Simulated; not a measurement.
# Simulated STM of 2 layers of MgO on Au(100), part 3 of 3

Aim: Tersoff-Hamann images and vacuum spectra of 2 layers of MgO on Au(100).

Plane-wave DFT, PBE-D3(BJ), built-in PAW (the session's first sound run).

So far, work function, upper face (eV): step 2 (relaxation, PBE D3(BJ)) 3.27; step 3 (band densities for the images, PBE D3(BJ)) 3.26; step 4 (another functional: hamiltonian.xc = "rpbe") 3.07.

## Step 5: Another functional: hamiltonian.xc = "r2scan"

This step: plane-wave DFT, r2SCAN, built-in PAW; Tersoff-Hamann images, but for the change named below.

The geometry is kept and the functional is r2SCAN; other changes against the main runs: but for the change named below files, cutoff 420 → 500 and no dispersion term, which doesn't act on the electrons.

Input file input.yaml:

```yaml
crystal:
  lattice:
    - [2.97691955, 0.0, 0.0]
    - [0.0, 2.97691955, 0.0]
    - [0.0, 0.0, 27.825]
  atoms:
    - { symbol: Au, position: [0.5, 0.5, 0.3054806828] }
    - { symbol: Au, position: [0.0, 0.0, 0.3787960467] }
    - { symbol: Au, position: [0.5, 0.5, 0.4496380398] }
    - { symbol: Au, position: [0.0, 0.0, 0.5198325286] }
    - { symbol: O, position: [0.0, 0.0, 0.6122700097] }
    - { symbol: Mg, position: [0.5, 0.5, 0.6106149113] }
    - { symbol: O, position: [0.5, 0.5, 0.6888751644] }
    - { symbol: Mg, position: [0.0, 0.0, 0.6873849943] }
kpoints:
  mp_grid: { grid: [20, 20, 1] }
hamiltonian:
  xc: r2scan
scf:
  occupations: { method: fermi_dirac, width: 0.05 }
  convergence: { dr2_threshold: 1.0e-09 }
  n_extra_bands: 18
efield:
  axis: 3
  dipole_correction: true
  ramp_position: 0.97
  ramp_width: 0.06
output:
  band_densities: [{ e_range: [-0.7, 0] }, { e_range: [0, 0.7] }]
  write_potential: true
  write_density: true
  volumetric_format: npy
```

Launch:

```bash
$ dft run input.yaml --threads 4 --pin off --max-ram 6144MiB --backend cpu --events-out ev --progress --plain --runs-dir out
```

Numbers of over 12 decimals in the logs are rounded to 6 here.

What it wrote:

```text
[...]
Crystal: 8 atoms, lattice volume = 246.587 Å³
Basis set: ecut = 500 eV, 6317 PW (Γ), exchange–correlation on 96×96×864 points (64 copies of the dense FFT grid, shifted against one another)
Bands: 72, of which v1, the nominal top of the filled ones, is band 54 counted from 1 (53 counted from 0)
Symmetry: 8 space group operations
[...]
k-points: 66 of 400
[...]
SCF iter   1: F=—  HF=-57648.442334 eV  |F-HF|=—  |Δ(HF+E_count)|=         —  Δρ=9.28e-3  dr2=4.05e-1  dr2_τ=1.36e-1  ethr=1.77e-3  p=0.072 e·Å  D=5.26e-2 V/Å  ΔV_dip=-1.46 eV  dr2_dipole=5.20e-2  V_vac-E_F(+/−)=3.44/4.91 eV  ⟨swp⟩=7.6  Hψ=20895  notcnv=0  defer=461
[...]
SCF iter  13: F=-57648.547719 eV  HF=-57648.547719 eV  |F-HF|=1.12e-9  |Δ(HF+E_count)|=  2.47e-10  Δρ=1.35e-7  dr2=9.69e-10  dr2_τ=4.85e-12  ethr=1.00e-12  p=0.086 e·Å  D=6.30e-2 V/Å  ΔV_dip=-1.75 eV  dr2_dipole=3.28e-10  V_vac-E_F(+/−)=3.28/5.04 eV  ⟨swp⟩=5.2  Hψ=13890  notcnv=0
SCF 1 converged in 13 iterations: F = -57648.547719 eV  dr2 = 9.69e-10
[...]
SCF converged after 13 iterations
an eigenvalue changed by more than its tolerance at an iteration that met the thresholds in force, so the SCF went on 2 times, its first undamped step at iteration 11: the last check found none over its tolerance
Free energy (F): -57648.547719 eV
[...]
Internal energy: -57648.537750 eV  (E = F + TS)
E sigma→0 (E₀):  -57648.542735 eV
Entropy (-TS):   -0.009969 eV (-1.246 meV/atom)
Fermi energy:    4.770597 eV
Dipole field:    D = 0.062933 V/Å  (p = 0.085760 e·Å, saw-weighted, corrected)
Work function:   Φ+ = 3.2841 eV   Φ− = 5.0352 eV
[...]
--- Band table (eV; the first three rows and the last of 66) ---
  k-point 0: bands = [... 50 lower, 2.4995, 2.6129, 2.6690, 2.8100, 2.8100, 4.9216, 6.5101, 7.2637, ... 14 higher]
  k-point 1: bands = [... 50 lower, 2.5085, 2.5264, 2.6429, 2.8248, 2.9317, 5.0141, 6.6370, 7.3175, ... 14 higher]
  k-point 2: bands = [... 50 lower, 2.3500, 2.5061, 2.5997, 2.8467, 3.1602, 5.2638, 6.9645, 7.4903, ... 14 higher]
  k-point 65: bands = [... 50 lower, 2.9320, 3.3323, 6.8328, 6.8328, 9.2555, 9.2555, 9.4849, 9.4856, ... 14 higher]
--- Band densities, each state counted as filled ---
  window                                       electrons  max residual (eV)  cut levels
  e_range: [-0.7, 0]                            0.750000             1.6e-6           0
  e_range: [0, 0.7]                             0.895000             3.3e-4           0
```

Run time: 1.7 min. Hardware: 4 threads of Arm Neoverse V2, shared host; peak memory 2.2 GiB.

This step gave:

| Quantity | Value |
| --- | --- |
| energy at zero smearing | -57648.5427 eV |
| work function, upper face | 3.284 eV |
| work function, lower face | 5.035 eV |
| dipole along the normal | 0.08576 e·Å |
| decay constant at -0.7 V | 1.144 Å⁻¹ |
| decay constant at +0.7 V | 0.8486 Å⁻¹ |
| step between the vacuum levels | -1.751 eV |

Tip height over the top atom over a1 and a2. Constant current at the density 2.185e-07 e/Å^3, sample bias -0.7 V.

Ten even steps from '0' (3.33 Å) to '9' (3.62 Å):
```
000112334455555443321100
000122344555555544322100
111223445566666554432211
112233455666666655433221
222334556677777665543322
333445566777777766554433
334455677788888777655443
444556678888988887665544
445566778899999887766554
555667788999999988776655
555667788999999988776655
555667789999999998776655
555667788999999988776655
555667788999999988776655
445566778899999887766554
444556678888988887665544
334455677788888777655443
333445566777777766554433
222334556677777665543322
112233455666666655433221
111223445566666554432211
000122344555555544322100
000112334455555443321100
000112334455555443321100
```
Columns: a1 from 0 to 0.958; rows upwards: a2 from 0 to 0.958.

Tip height over the top atom over a1 and a2. Constant current at the density 1.021e-05 e/Å^3, sample bias +0.7 V.

Values in Å, 12 rows by 16 columns, each cell a mean:
```
3.511 3.511 3.509 3.507 3.504 3.502 3.501 3.499 3.499 3.500 3.501 3.503 3.506 3.507 3.510 3.511
3.509 3.509 3.507 3.505 3.503 3.501 3.499 3.498 3.498 3.498 3.500 3.501 3.504 3.506 3.508 3.509
3.506 3.506 3.504 3.503 3.500 3.498 3.496 3.495 3.495 3.496 3.497 3.499 3.501 3.503 3.505 3.506
3.503 3.503 3.501 3.500 3.497 3.496 3.494 3.493 3.493 3.493 3.494 3.496 3.498 3.500 3.502 3.503
3.500 3.500 3.499 3.497 3.495 3.494 3.491 3.491 3.490 3.491 3.492 3.494 3.496 3.498 3.500 3.500
3.499 3.499 3.498 3.496 3.494 3.492 3.491 3.490 3.489 3.490 3.491 3.493 3.495 3.497 3.498 3.499
3.500 3.500 3.498 3.497 3.494 3.493 3.491 3.490 3.490 3.490 3.492 3.493 3.495 3.497 3.499 3.499
3.501 3.501 3.500 3.498 3.496 3.494 3.492 3.492 3.492 3.492 3.493 3.495 3.497 3.499 3.501 3.501
3.505 3.504 3.503 3.501 3.499 3.497 3.495 3.494 3.494 3.494 3.496 3.497 3.500 3.501 3.503 3.504
3.508 3.507 3.506 3.504 3.501 3.500 3.498 3.497 3.496 3.497 3.498 3.500 3.503 3.504 3.506 3.507
3.510 3.510 3.508 3.506 3.504 3.502 3.500 3.499 3.499 3.499 3.501 3.502 3.505 3.507 3.509 3.510
3.511 3.511 3.509 3.508 3.505 3.503 3.501 3.500 3.499 3.500 3.501 3.503 3.506 3.508 3.510 3.511
```
Columns: a1 from 0 to 0.958; rows upwards: a2 from 0 to 0.958.

The work function comes to 3.28 eV, +0.03 eV from the first level.

## Step 6: Varying the input

This step: plane-wave DFT, PBE-D3(BJ), built-in PAW; Tersoff-Hamann images.

A run with a changed input: it repeats the earlier run that gave the images with kpoints.mp_grid.grid from [20, 20, 1] to [5, 5, 1]; its output block differs too.

input.yaml, as its differences from that of step 5:

```diff
@@ -15,5 +15,6 @@
 kpoints:
-  mp_grid: { grid: [20, 20, 1] }
+  mp_grid: { grid: [5, 5, 1] }
 hamiltonian:
-  xc: r2scan
+  xc: pbe
+  dispersion: d3bj
 scf:
```

What it wrote:

```text
[...]
Crystal: 8 atoms, lattice volume = 246.587 Å³
Basis set: ecut = 420 eV, 4681 PW (Γ)
Bands: 72, of which v1, the nominal top of the filled ones, is band 54 counted from 1 (53 counted from 0)
Symmetry: 8 space group operations
[...]
k-points: 6 of 25
[...]
SCF iter   1: F=—  HF=-57586.784999 eV  |F-HF|=—  |Δ(HF+E_count)|=         —  Δρ=3.18e-3  dr2=4.30e-1  ethr=1.77e-3  p=0.072 e·Å  D=5.26e-2 V/Å  ΔV_dip=-1.46 eV  dr2_dipole=1.30e-1  V_vac-E_F(+/−)=3.47/4.93 eV  ⟨swp⟩=7.2  Hψ=1836  notcnv=0  defer=40
[...]
SCF iter  14: F=-57586.766028 eV  HF=-57586.766028 eV  |F-HF|=1.82e-10  |Δ(HF+E_count)|=   1.70e-9  Δρ=4.52e-7  dr2=8.95e-10  ethr=1.00e-12  p=0.091 e·Å  D=6.69e-2 V/Å  ΔV_dip=-1.86 eV  dr2_dipole=6.18e-11  V_vac-E_F(+/−)=3.37/5.23 eV  ⟨swp⟩=15.2  Hψ=2249  notcnv=0
SCF 1 converged in 14 iterations: F = -57586.766028 eV  dr2 = 8.95e-10
[...]
SCF converged after 14 iterations
Free energy (F): -57586.766028 eV
[...]
Internal energy: -57586.730322 eV  (E = F + TS)
E sigma→0 (E₀):  -57586.748175 eV
Entropy (-TS):   -0.035706 eV (-4.463 meV/atom)
Fermi energy:    4.658478 eV
Dipole field:    D = 0.066867 V/Å  (p = 0.091122 e·Å, saw-weighted, corrected)
Work function:   Φ+ = 3.3690 eV   Φ− = 5.2296 eV
[...]
--- Band table (eV; the first three rows and the last of 6) ---
  k-point 0: bands = [... 50 lower, 2.7780, 2.8476, 3.1279, 3.1842, 3.1842, 4.9253, 6.3326, 7.0181, ... 14 higher]
  k-point 1: bands = [... 50 lower, 2.6378, 2.7466, 3.0199, 3.2224, 3.9000, 6.0584, 7.3784, 8.2459, ... 14 higher]
  k-point 2: bands = [... 50 lower, 2.9870, 2.9938, 3.1027, 3.3770, 5.2373, 6.3036, 7.6292, 7.9370, ... 14 higher]
  k-point 5: bands = [... 50 lower, 3.0432, 3.3779, 4.6587, 6.5015, 7.9553, 8.0681, 9.3473, 10.0190, ... 14 higher]
--- Band densities, each state counted as filled ---
  window                                       electrons  max residual (eV)  cut levels
  e_range: [-0.7, 0]                            1.280000             2.9e-6           0
  e_range: [0, 0.7]                             0.400000             1.7e-5           0
```

Elapsed: 4 s, on 4 threads; peak memory 0.73 GiB; 15 s of CPU time.

```
                                      quantity  this run  earlier run  difference
                work function, upper face (eV)     3.369        3.258        0.11
                work function, lower face (eV)     5.230        5.029        0.20
                 dipole along the normal (e·Å)   0.09112      0.08672      0.0044
                decay constant at -0.7 V (Å⁻¹)     1.066        1.103      -0.036
corrugation at -0.7 V, setpoint from 3.5 Å (Å)    0.1488       0.2790       -0.13
                decay constant at +0.7 V (Å⁻¹)    0.8320       0.8260      0.0060
corrugation at +0.7 V, setpoint from 3.5 Å (Å)   0.02368      0.01069       0.013
```

What moves beyond 0.01 in its unit (for the dipole 0.5 % and 5e-5 e·Å, for corrugations under 0.1 Å a tenth of their size): work function, lower face (+0.2 eV), corrugation at -0.7 V, setpoint from 3.5 Å (-0.13 Å), work function, upper face (+0.11 eV), dipole along the normal (+0.0044 e·Å) and corrugation at +0.7 V, setpoint from 3.5 Å (+0.013 Å), among others.

The change shows in the results, which are not taken further.

## Step 7: Varying the input

An input spoilt on purpose, to show how the run answers: it repeats the earlier run that gave the images with efield.amplitude to 5.0, and scf.max_iter set to 80; its output block differs too.

input.yaml, as its differences from that of step 6:

```diff
@@ -15,3 +15,3 @@
 kpoints:
-  mp_grid: { grid: [5, 5, 1] }
+  mp_grid: { grid: [20, 20, 1] }
 hamiltonian:
@@ -23,2 +23,3 @@
   n_extra_bands: 18
+  max_iter: 80
 efield:
@@ -28,2 +29,3 @@
   ramp_width: 0.06
+  amplitude: 5.0
 output:
```

What it wrote:

```text
[...]
Crystal: 8 atoms, lattice volume = 246.587 Å³
Basis set: ecut = 420 eV, 4681 PW (Γ)
Bands: 72, of which v1, the nominal top of the filled ones, is band 54 counted from 1 (53 counted from 0)
Symmetry: 8 space group operations
[...]
k-points: 66 of 400
[...]
SCF iter   1: F=—  HF=-57602.211354 eV  |F-HF|=—  |Δ(HF+E_count)|=         —  Δρ=8.31e-2  dr2=5.25e1  ethr=3.10e-3  p=3.501 e·Å  D=2.57e0 V/Å  ΔV_dip=-71.49 eV  dr2_dipole=2.09e1  V_vac-E_F(+/−)=36.04/1.54 eV  ⟨swp⟩=13.8  Hψ=34013  notcnv=0  defer=438
[...]
SCF iter  33: F=-57594.958487 eV  HF=-57594.958487 eV  |F-HF|=2.76e-10  |Δ(HF+E_count)|=  1.46e-11  Δρ=4.15e-7  dr2=4.29e-10  ethr=1.00e-12  p=3.274 e·Å  D=2.40e0 V/Å  ΔV_dip=-66.84 eV  dr2_dipole=4.39e-11  V_vac-E_F(+/−)=37.24/-1.10 eV  ⟨swp⟩=3.2  Hψ=13908  notcnv=0
WARN: efield: at this solve's end the planar-averaged density reaches 5.34e-3 e/Å³ inside the ramp window [0.9341, 0.1956] (bound 1e-5 e/Å³); the window's nearer edge stands 3.06 Å from this solve's nearest atom along the axis. Its free energy, forces, stress, dipole, levels and responses can be off, and this figure does not tell by how much. The cell may have no vacuum along `efield.axis`. A short vacuum, a low `basis.ecutwfc` or `basis.ecutrho_ratio` and negative occupations (`scf.occupations.method`) can put density there. See the manual's quickstart, § The vacuum guard
SCF 1 converged in 33 iterations: F = -57594.958487 eV  dr2 = 4.29e-10
[...]
SCF converged after 33 iterations
Free energy (F): -57594.958487 eV
[...]
Internal energy: -57594.933268 eV  (E = F + TS)
E sigma→0 (E₀):  -57594.945878 eV
Entropy (-TS):   -0.025219 eV (-3.152 meV/atom)
Fermi energy:    2.425992 eV
Dipole field:    D = 2.402211 V/Å  (p = 3.273550 e·Å, saw-weighted, corrected)
Work function:   not extracted (applied field tilts the vacuum); planar V_es + V_field profile in the machine report
[...]
Vacuum region:   at the solve's end the planar-averaged density reaches 5.34e-3 e/Å³ inside the ramp window [0.9341, 0.1956] (bound 1e-5 e/Å³)
[...]
--- Band table (eV; the first three rows and the last of 66) ---
  k-point 0: bands = [... 50 lower, 0.7075, 0.7075, 1.1724, 2.0893, 2.3629, 2.3629, 3.7643, 5.1825, ... 14 higher]
  k-point 1: bands = [... 50 lower, 0.6659, 0.7164, 1.2680, 2.1522, 2.3052, 2.3629, 3.8405, 5.2696, ... 14 higher]
  k-point 2: bands = [... 50 lower, 0.7031, 0.7304, 1.4673, 1.9787, 2.3628, 2.4651, 4.0431, 5.5264, ... 14 higher]
  k-point 65: bands = [... 50 lower, 1.0688, 2.1957, 4.3145, 4.3145, 6.6586, 6.6586, 6.8870, 6.9520, ... 14 higher]
--- Band densities, each state counted as filled ---
  window                                       electrons  max residual (eV)  cut levels
  e_range: [-0.7, 0]                            3.880000             4.7e-6           0
  e_range: [0, 0.7]                             1.100000             1.1e-4           0
```

Elapsed: 81 s, on 4 threads; peak memory 1.5 GiB.

```
                                      quantity  this run  earlier run  difference
                 dipole along the normal (e·Å)     3.274      0.08672         3.2
                decay constant at -0.7 V (Å⁻¹)     2.549        1.103         1.4
corrugation at -0.7 V, setpoint from 3.5 Å (Å)    0.3030       0.2790       0.024
                decay constant at +0.7 V (Å⁻¹)     2.425       0.8260         1.6
corrugation at +0.7 V, setpoint from 3.5 Å (Å)    0.1616      0.01069        0.15
```

The applied field differs between the two, so the dipoles differ in any case.

Besides the dipole, what moves beyond 0.01 in its unit (for the dipole 0.5 % and 5e-5 e·Å, for corrugations under 0.1 Å a tenth of their size): decay constant at +0.7 V (+1.6 Å⁻¹), decay constant at -0.7 V (+1.45 Å⁻¹), corrugation at +0.7 V, setpoint from 3.5 Å (+0.151 Å) and corrugation at -0.7 V, setpoint from 3.5 Å (+0.024 Å).

In so strong a field the program warns of density in the ramp of the sawtooth; these numbers are not the system's.

## Step 8: Results

```yaml
work_function: 3.26 eV
filled_states_sample_bias_minus_0p2_v_setpoint_the_mean_density_at_3p5_a: corrugation 0.51 Å, highest over O
filled_states_sample_bias_minus_0p7_v_setpoint_the_mean_density_at_3p5_a: corrugation 0.28 Å, highest over O
filled_states_sample_bias_minus_1p5_v_setpoint_the_mean_density_at_3p5_a: corrugation 0.11 Å, highest over O
empty_states_sample_bias_plus_0p2_v_setpoint_the_mean_density_at_3p5_a: corrugation 0.012 Å, highest over Mg
empty_states_sample_bias_plus_0p7_v_setpoint_the_mean_density_at_3p5_a: corrugation 0.011 Å, highest over Mg
empty_states_sample_bias_plus_1p5_v_setpoint_the_mean_density_at_3p5_a: corrugation 0.0076 Å, too flat to name a site
```

What this shows: The bright spots lie over O in the filled states and over Mg in the empty states, with corrugations from 0.0076 to 0.51 Å. Between 3 and 5 Å the density falls as exp(−2κz) with κ from 0.74 to 1.24 Å⁻¹, so the current drops by a factor of 4.4 to 12 per ångström. The Tersoff-Hamann model takes an s-wave tip and leaves out forces between tip and sample. The metal is strained in the plane to fit the layer, and one registry was run. Spin-orbit coupling is left out, which matters for the bands of elements this heavy.

[Logs are printed without paths, hosts, clocks, repeated set-up lines and the standing remarks that a program may print on its own settings, such as how far it seeks lower states.]

[Hosts, paths, dates, database ids (printed as entryN), source tags and the programs' standing remarks are cut or masked in the printed files.]
